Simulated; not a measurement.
# BaAg2TeS (built on the sites of a database entry of BaAg2S2): from the cell to its phonons

Aim: the vibrations of BaAg2TeS (built on the sites of a database entry of BaAg2S2), their spectra, and whether the structure is stable.

Main program and level: unnamed code; DFT PBEsol, scalar-relativistic, plane waves, PAW.

The structure was built from a prototype and need not be the compound's stable phase.

In doubt: the program warns that the response may not be converged on this k-mesh (step 5), which bears on the force constants and all frequencies.

### Step 1. Set-up

Symmetry: P3m1, No. 156, trigonal system. Conventional cell: a = 4.477 Å, b = 4.477 Å, c = 7.343 Å, α = 90.00°, β = 90.00°, γ = 120.00°. Nearest to Ba lie 3 S at 3.18 Å and 3 Te at 3.18 Å. Nearest to Ag lie 1 S at 2.71 Å and 3 Te at 2.74 Å. Nearest to Ag lie 1 Te at 2.71 Å and 3 S at 2.74 Å. Nearest to S lie 4 Ag at 2.71 to 2.74 Å and 3 Ba at 3.18 Å. Nearest to Te lie 4 Ag at 2.71 to 2.74 Å and 3 Ba at 3.18 Å. Farther neighbours and most contacts between anions are not listed.

### Step 2. Coarse relaxation

A rough relaxation comes first, because large forces or stress need no tight tolerances yet.

File input.yaml:

```yaml
crystal:
  lattice:
    - [4.47709, 0.0, 0.0]
    - [-2.23854, 3.87727, 0.0]
    - [0.0, 0.0, 7.3434]
  atoms:
    - { symbol: Ba, position: [0.0, 0.0, 0.0] }
    - { symbol: Ag, position: [0.3333333333, 0.6666666667, 0.6225] }
    - { symbol: Ag, position: [0.6666666667, 0.3333333333, 0.3775] }
    - { symbol: S, position: [0.3333333333, 0.6666666667, 0.2529] }
    - { symbol: Te, position: [0.6666666667, 0.3333333333, 0.7471] }
kpoints:
  mp_grid: { grid: [6, 6, 4] }
hamiltonian:
  xc: pbesol
scf:
  occupations: { method: gaussian, width: 0.1 }
output:
  forces: true
  stress: true
  eigenvalues: true
relax:
  adjacent_minimum: "off"
  f_tol: 0.05
  max_steps: 80
  cell: { stress_tol: 0.5 }
```

Command:

```
> dft run input.yaml --threads 4 --pin off --max-ram 14336MiB --backend cpu --events-out ev --progress --plain --runs-dir out
```

Numbers of over 12 decimals in the logs are rounded to 6 here.

Log:

```text
The last accepted step is kept in <dir> (removed where the run ends without a failure and the disk answers)
Engine: dft, x86_64-unknown-linux-gnu
Pseudopotentials: kind: paw
Pseudopotential: Ba, paw, valence charge 10, recommended cutoff 420 eV (normal), Ba.paw
Pseudopotential: Ag, paw, valence charge 19, recommended cutoff 420 eV (normal), Ag.paw
[...]
- [-2.255123, 3.905993, -4.323841796660883e-18]
    - [6.25414560039956e-18, -4.5783555789981954e-18, 7.458003]
  atoms:
    - { symbol: Ba, position: [1.074184782661273e-18, -1.5727139188479855e-18, 0.030651] }
    - { symbol: Ag, position: [0.333333, 0.666667, 0.609165] }
    - { symbol: Ag, position: [0.666667, 0.333333, 0.365019] }
    - { symbol: S, position: [0.333333, 0.666667, 0.255223] }
    - { symbol: Te, position: [0.666667, 0.333333, 0.739941] }
[key lines of the parts left out:]
SCF converged after 5 iterations
Free energy (F): -28697.490348 eV
Fermi energy:    10.346152 eV
P = ⅓ Tr σ = 0.0239 GPa (0.239 kbar)
```

It took 9.5 s on 4 threads of Intel Xeon 6975P-C (Granite Rapids), shared host; peak memory 0.58 GiB; 35 s of CPU time.

Step by step:

```
step  energy less that of the first step (eV)  largest force component (eV/Å)  pressure (GPa)  volume (Å³)
   1                                   0.0000                          1.5463            2.26       127.47
   2                                  -0.2406                          0.2001            0.14       131.56
   3                                  -0.2485                          0.1111           -0.09       131.67
   4                                  -0.2503                          0.0330            0.03       131.39
  5*                                  -0.2509                          0.0330            0.02       131.39
```

Relaxation steps marked * repeat the geometry before them on a plane-wave basis chosen anew for their cell, so energy and pressure can jump there.

The run keeps the 6 symmetry operations that it works with, so distortions that break them were not tested.

```
conventional cell, symmetrised  before  after  change
                         a (Å)   4.477  4.510  +0.7 %
                         b (Å)   4.477  4.510  +0.7 %
                         c (Å)   7.343  7.458  +1.6 %
              volume (Å³/atom)   25.49  26.28  +3.1 %
```

The atoms that moved most (Å, as changes of fractional coordinates times the final cell):

```
atom     dx     dy      dz  length
 Ba1  0.000  0.000   0.229   0.229
 Ag2  0.000  0.000  -0.099   0.099
 Ag3  0.000  0.000  -0.093   0.093
 Te5  0.000  0.000  -0.053   0.053
  S4  0.000  0.000   0.017   0.017
```

Final coordinates:

```cif
data_structure
_symmetry_space_group_name_H-M 'P 1'
_symmetry_Int_Tables_number 1
_cell_length_a 4.5103
_cell_length_b 4.5103
_cell_length_c 7.4580
_cell_angle_alpha 90.000
_cell_angle_beta 90.000
_cell_angle_gamma 120.000
_cell_volume 131.39
loop_
_atom_site_label
_atom_site_type_symbol
_atom_site_fract_x
_atom_site_fract_y
_atom_site_fract_z
_atom_site_occupancy
Ba1 Ba 0.00000 0.00000 0.03065 1
Ag2 Ag 0.33333 0.66667 0.60917 1
Ag3 Ag 0.66667 0.33333 0.36502 1
S4 S 0.33333 0.66667 0.25522 1
Te5 Te 0.66667 0.33333 0.73994 1
```

Numbers from this step:

```
pressure           : 0.02385 GPa
volume per atom    : 26.28 Å³
gap on the k-mesh  : 0.2999 eV
direct gap on mesh : 0.2999 eV
```

In this step the volume went from 25.49 to 26.28 Å³/atom.

### Step 3. Relaxation

Harmonic phonons are second derivatives at a point where the forces vanish, and they are wanted at zero stress, so atoms and cell are relaxed first.

File input.yaml:

```yaml
crystal:
  lattice:
    - [4.5102503738, -2.9081e-06, 0.0]
    - [-2.2551226684, 3.9059928552, 0.0]
    - [0.0, 0.0, 7.4580032564]
  atoms:
    - { symbol: Ba, position: [0.0, 0.0, 0.0306512787] }
    - { symbol: Ag, position: [0.3333333333, 0.6666666667, 0.6091650266] }
    - { symbol: Ag, position: [0.6666666667, 0.3333333333, 0.3650188394] }
    - { symbol: S, position: [0.3333333333, 0.6666666667, 0.2552234155] }
    - { symbol: Te, position: [0.6666666667, 0.3333333333, 0.7399414399] }
kpoints:
  mp_grid: { grid: [9, 9, 4] }
hamiltonian:
  xc: pbesol
scf:
  occupations: { method: gaussian, width: 0.01 }
output:
  forces: true
  stress: true
  eigenvalues: true
relax:
  adjacent_minimum: "off"
  f_tol: 0.005
  max_steps: 80
  cell: { stress_tol: 0.05 }
```

Log:

```text
[...]
Crystal: 5 atoms, lattice volume = 131.388 Å³
Basis set: ecut = 420 eV, 2575 PW (Γ), exchange–correlation on 64×64×100 points (8 copies of the dense FFT grid, shifted against one another)
Bands: 42, of which v1, the nominal top of the filled ones, is band 35 counted from 1 (34 counted from 0)
Symmetry: 6 space group operations
[...]
k-points: 43 of 324 (time reversal used)
[...]
cell:  # Å, volume = 131.3785 Å³
    - [4.509449, -2.9075896584208452e-6, 0]
    - [-2.254722, 3.905298, 0]
    - [0, 0, 7.460137]
  atoms:
    - { symbol: Ba, position: [0, 0, 0.030417] }
    - { symbol: Ag, position: [0.333333, 0.666667, 0.607575] }
    - { symbol: Ag, position: [0.666667, 0.333333, 0.365460] }
    - { symbol: S, position: [0.333333, 0.666667, 0.255938] }
    - { symbol: Te, position: [0.666667, 0.333333, 0.740610] }
[key lines of the parts left out:]
SCF converged after 5 iterations
Free energy (F): -28697.496169 eV
Fermi energy:    10.331770 eV
P = ⅓ Tr σ = 0.0018 GPa (0.018 kbar)
```

Elapsed: 19 s, on 4 threads; peak memory 0.65 GiB.

Step by step:

```
step  energy less that of the first step (eV)  largest force component (eV/Å)  pressure (GPa)  volume (Å³)
   1                                   0.0000                          0.0313            0.01       131.39
   2                                  -0.0002                          0.0198           -0.01       131.42
   3                                  -0.0003                          0.0223            0.03       131.34
   4                                  -0.0003                          0.0080           -0.01       131.41
   5                                  -0.0003                          0.0013            0.00       131.38
  6*                                  -0.0003                          0.0013            0.00       131.38
```

Relaxation steps marked * repeat the geometry before them on a plane-wave basis chosen anew for their cell, so energy and pressure can jump there.

The run keeps the 6 symmetry operations that it works with, so distortions that break them were not tested.

```
conventional cell, symmetrised  before  after  change
                         a (Å)   4.510  4.509  -0.0 %
                         b (Å)   4.510  4.509  -0.0 %
                         c (Å)   7.458  7.460  +0.0 %
              volume (Å³/atom)   26.28  26.28  -0.0 %
```

The atoms that moved most (Å, as changes of fractional coordinates times the final cell):

```
atom     dx     dy      dz  length
 Ag2  0.000  0.000  -0.012   0.012
  S4  0.000  0.000   0.005   0.005
```

Final coordinates:

```xyz
5
Lattice="4.5094 0.0000 0.0000 -2.2547 3.9053 0.0000 0.0000 0.0000 7.4601" Properties=species:S:1:pos:R:3 pbc="T T T"
Ba    0.0000    0.0000    0.2269
Ag    0.0000    2.6035    4.5326
Ag    2.2547    1.3018    2.7264
S     0.0000    2.6035    1.9093
Te    2.2547    1.3018    5.5251
```

This step gave:

| Item | Value |
| --- | --- |
| pressure | 0.001841 GPa |
| gap on the k-mesh | 0.3160 eV |
| direct gap on mesh | 0.3160 eV |

In this step the volume went from 26.28 to 26.28 Å³/atom.

### Step 4. Relaxing to small forces for the phonons, k-mesh 9×9×4

Phonons need a cell at rest on their own settings, so the relaxation is repeated with tight tolerances on forces and stress on the k mesh and occupations of the first response run.

File input.yaml:

```yaml
crystal:
  lattice:
    - [4.509448555, -2.9076e-06, 0.0]
    - [-2.2547217594, 3.9052984594, 0.0]
    - [0.0, 0.0, 7.4601367629]
  atoms:
    - { symbol: Ba, position: [0.0, 0.0, 0.0304167817] }
    - { symbol: Ag, position: [0.3333333333, 0.6666666667, 0.6075748387] }
    - { symbol: Ag, position: [0.6666666667, 0.3333333333, 0.3654603655] }
    - { symbol: S, position: [0.3333333333, 0.6666666667, 0.2559377129] }
    - { symbol: Te, position: [0.6666666667, 0.3333333333, 0.7406103013] }
kpoints:
  mp_grid: { grid: [9, 9, 4] }
hamiltonian:
  xc: pbesol
scf:
  occupations: { method: fixed }
output:
  forces: true
  stress: true
  eigenvalues: true
relax:
  adjacent_minimum: "off"
  f_tol: 0.001
  max_steps: 60
  cell: { stress_tol: 0.01 }
```

Log:

```text
[...]
Crystal: 5 atoms, lattice volume = 131.378 Å³
Basis set: ecut = 420 eV, 2575 PW (Γ), exchange–correlation on 64×64×100 points (8 copies of the dense FFT grid, shifted against one another)
Bands: 42, of which v1, the nominal top of the filled ones, is band 35 counted from 1 (34 counted from 0)
Symmetry: 6 space group operations
[...]
k-points: 43 of 324 (time reversal used)
[...]
cell:  # Å, volume = 131.3850 Å³
    - [4.509488, -2.9076513066432117e-6, 0]
    - [-2.254742, 3.905333, 0]
    - [0, 0, 7.460377]
  atoms:
    - { symbol: Ba, position: [0, 0, 0.030428] }
    - { symbol: Ag, position: [0.333333, 0.666667, 0.607541] }
    - { symbol: Ag, position: [0.666667, 0.333333, 0.365503] }
    - { symbol: S, position: [0.333333, 0.666667, 0.255925] }
    - { symbol: Te, position: [0.666667, 0.333333, 0.740603] }
[key lines of the parts left out:]
SCF converged after 6 iterations
Free energy (F): -28697.496169 eV
Fermi energy:    10.172988 eV
P = ⅓ Tr σ = -0.0000 GPa (-0.000 kbar)
```

The job ended after 10 s (4 threads; peak memory 0.64 GiB; 38 s of CPU time).

Little changed from the start: no atom moved by 0.005 Å and no cell edge by 0.1 %.

This step gave:

* pressure: -4.32e-5 GPa
* gap on the k-mesh: 0.3158 eV
* direct gap on mesh: 0.3158 eV

The largest force component left is 0.50 meV/Å and the pressure is 0.000 GPa, within the tolerances set. The cell now holds 26.28 Å³/atom.

### Step 5. A first phonon run

The phonons are first tried on the mesh that the gap suggested.

File input.yaml:

```yaml
crystal:
  lattice:
    - [4.5094882491, -2.9077e-06, 0.0]
    - [-2.2547416065, 3.9053328356, 0.0]
    - [0.0, 0.0, 7.4603771612]
  atoms:
    - { symbol: Ba, position: [0.0, 0.0, 0.0304276231] }
    - { symbol: Ag, position: [0.3333333333, 0.6666666667, 0.6075410484] }
    - { symbol: Ag, position: [0.6666666667, 0.3333333333, 0.3655030844] }
    - { symbol: S, position: [0.3333333333, 0.6666666667, 0.2559249809] }
    - { symbol: Te, position: [0.6666666667, 0.3333333333, 0.7406032633] }
kpoints:
  mp_grid: { grid: [9, 9, 4] }
hamiltonian:
  xc: pbesol
scf:
  occupations: { method: fixed }
output:
  eigenvalues: true
phonons:
  method: dfpt
  dielectric: true
  rigid_motions: translations
```

Log:

```text
[...]
Crystal: 5 atoms, lattice volume = 131.385 Å³
Basis set: ecut = 420 eV, 2575 PW (Γ), exchange–correlation on 64×64×100 points (8 copies of the dense FFT grid, shifted against one another)
Bands: 42, of which v1, the nominal top of the filled ones, is band 35 counted from 1 (34 counted from 0)
Symmetry: 6 space group operations
k-points: 95 of 324 (irreducible under 2 space group operations, time reversal used)
[...]
ω (cm⁻¹)  modes    IR ((D/Å)²/amu)
[...]
optical modes at Γ + LO–TO along q̂ = [0.0000, 1.0000, 0.0000]:
      ω (cm⁻¹)  modes    IR ((D/Å)²/amu)
[...]
optical modes at Γ + LO–TO along q̂ = [0.0000, 0.0000, 1.0000]:
      ω (cm⁻¹)  modes    IR ((D/Å)²/amu)
[...]
124.77      2             6.0301
        148.17      1             2.2555
        152.43      2            10.3515
        232.34      1             6.5973
[key lines of the parts left out:]
SCF converged after 12 iterations
Free energy (F): -28697.496169 eV
Fermi energy:    10.172989 eV
```

It took 3.2 min on 4 threads; peak memory 4.6 GiB.

This step gave:

```yaml
sum_rule_residual_before_enforcement: 6.75e-5 eV/Å²
miss_of_the_charge_sum_rule: 0.008275 e
estimated_error_of_the_dielectric_tensor: 0.04866
estimated_error_of_the_born_charges: 0.02887 e
point_group: 3m
highest_optical_mode_at_the_zone_centre_no_lo_to_term: 210.5 cm⁻¹
lowest_optical_zone_centre_mode: 33.63 cm⁻¹
mean_high_frequency_dielectric_constant: 9.885
largest_born_charge_third_of_the_trace: -2.863 e
mean_static_dielectric_constant: 19.41
top_of_the_zone_centre_spectrum_with_the_field: 232.3 cm⁻¹
```

The highest optical mode at Γ without the field comes at 210.5 cm⁻¹, but the log warns of the mesh: “the force constants stand on the 9×9×4 k-mesh, whose period is 9.09 times the interband length at k = (0.0000, 0.0000, 0.0000), direct gap 0.316 eV, under 14: take them and everything formed from them as unconverged”.

### Step 6. Tight relaxation, k-mesh 15×15×8

The k mesh is raised to 15×15×8 since a zone-centre run on the first mesh warned that it was too coarse for the force constants, and the cell is relaxed again on it.

Edit input.yaml of step 5 so:

```diff
@@ -12,3 +12,3 @@
 kpoints:
-  mp_grid: { grid: [9, 9, 4] }
+  mp_grid: { grid: [15, 15, 8] }
 hamiltonian:
@@ -18,6 +18,9 @@
 output:
+  forces: true
+  stress: true
   eigenvalues: true
-phonons:
-  method: dfpt
-  dielectric: true
-  rigid_motions: translations
+relax:
+  adjacent_minimum: "off"
+  f_tol: 0.001
+  max_steps: 60
+  cell: { stress_tol: 0.01 }
```

Log:

```text
[...]
Crystal: 5 atoms, lattice volume = 131.385 Å³
Basis set: ecut = 420 eV, 2575 PW (Γ), exchange–correlation on 64×64×100 points (8 copies of the dense FFT grid, shifted against one another)
Bands: 42, of which v1, the nominal top of the filled ones, is band 35 counted from 1 (34 counted from 0)
Symmetry: 6 space group operations
[...]
cell:  # Å, volume = 131.3841 Å³
    - [4.509353, -2.907559950127661e-6, 0]
    - [-2.254674, 3.905216, 0]
    - [0, 0, 7.460770]
  atoms:
    - { symbol: Ba, position: [0, 0, 0.030453] }
    - { symbol: Ag, position: [0.333333, 0.666667, 0.607520] }
    - { symbol: Ag, position: [0.666667, 0.333333, 0.365508] }
    - { symbol: S, position: [0.333333, 0.666667, 0.255925] }
    - { symbol: Te, position: [0.666667, 0.333333, 0.740594] }
[key lines of the parts left out:]
SCF converged after 6 iterations
Free energy (F): -28697.496810 eV
Fermi energy:    10.172647 eV
P = ⅓ Tr σ = 0.0000 GPa (0.000 kbar)
```

Wall time 55 s (4 threads); peak memory 1.1 GiB; 3.6 min of CPU time.

Little changed from the start: no atom moved by 0.005 Å and no cell edge by 0.1 %.

Numbers from this step:

```
pressure           : 4.36e-6 GPa
gap on the k-mesh  : 0.3165 eV
direct gap on mesh : 0.3165 eV
```

The largest force component left is 0.082 meV/Å and the pressure is 0.000 GPa, within the tolerances set. The cell now holds 26.28 Å³/atom.

(Part 1 of 2 ends here.)

[Logs are printed without paths, hosts, clocks, repeated set-up lines and the standing remarks that a program may print on its own settings, such as how far it seeks lower states.]

[Hosts, paths, dates, database ids (printed as entryN), source tags and the programs' standing remarks are cut or masked in the printed files.]
